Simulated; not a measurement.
## Nb(110): dipole of the cell against applied field, fitted and tested on a withheld row

System: Nb(110), 5 Nb in the cell. Cell as run: a = 2.858, b = 2.858, c = 27.334 Å, angles 90.0, 90.0, 70.5°, 5 atoms. From the study “How Nb(110) screens a field”.

Method: plane-wave DFT, PBE, built-in PAW; screening of a field by a metal slab. The program's warnings: vacuum below Fermi and xc potential rough in thin density. The atoms are held at bulk positions with the tabulated experimental lattice constant.

Computed values, one withheld:

| applied field (V/Å) | dipole of the cell (e·Å) |
| --- | --- |
| -0.2 | ? |
| -0.1 | -0.0582 |
| -0.05 | -0.0291 |
| 0 | 0.0000 |
| 0.05 | 0.0291 |
| 0.1 | 0.0582 |
| 0.2 | 0.1165 |
| 0.4 | 0.2331 |

Fit the rows given and predict the dipole of the cell at applied field = -0.2 V/Å.

**Law.** In a weak field the induced dipole is proportional to the field, so the points should lie on a straight line whose intercept is the permanent dipole. In symbols, p = c0 + c1 F, with dipole of the cell in e·Å.

**Fit.** Least squares on 7 rows: the means are 0.0857143 for F and 0.0499429 for the value; the sums about the means are Sxx = 0.173571 and Sxy = 0.101124. So c1 = Sxy/Sxx = 0.582609 and c0 = 0.0499429 − c1 × 0.0857143 = 4.9383e-6.

| applied field (V/Å) | computed | fit | computed − fit |
| --- | --- | --- | --- |
| -0.1 | -0.0582 | -0.05826 | 0.00006 |
| -0.05 | -0.0291 | -0.02913 | 0.00003 |
| 0 | 0.0000 | 0.00000 | 0.00000 |
| 0.05 | 0.0291 | 0.02914 | -0.00004 |
| 0.1 | 0.0582 | 0.05827 | -0.00007 |
| 0.2 | 0.1165 | 0.11653 | -0.00003 |
| 0.4 | 0.2331 | 0.23305 | 0.00005 |

The slope, 0.583 e Å²/V, is the response of the cell; times 14.40 eV Å it is a polarisability volume α of 8.39 Å³. Over the cell's area of 7.7 Å², 4πα/A = 13.7 Å, which in a slab model is d (1 − 1/ε).

**Prediction.** At applied field = -0.2 V/Å the law predicts -0.11652 e·Å. The computed value is -0.1165 e·Å, within one unit of its last digit of the prediction. The row lies beyond the fitted rows, so this is an extrapolation. The miss is of the size of the rounding of the printed values.

Measured cost of this study's runs, whether or not they are used above (SCF, PBE, Nb, 5 atoms, k-mesh 18×18×1, cutoff 420 eV): 8 runs, 43 to 57 s each, on 2 threads of Arm Neoverse V1, shared host.

[Hosts, paths, dates, database ids (printed as entryN), source tags and the programs' standing remarks are cut or masked in the printed files.]

[Maps of the electrostatic potential energy from the program leave out the sawtooth potential of an applied field or a dipole correction, so their vacuum need not be flat; planar profiles and work functions include it.]
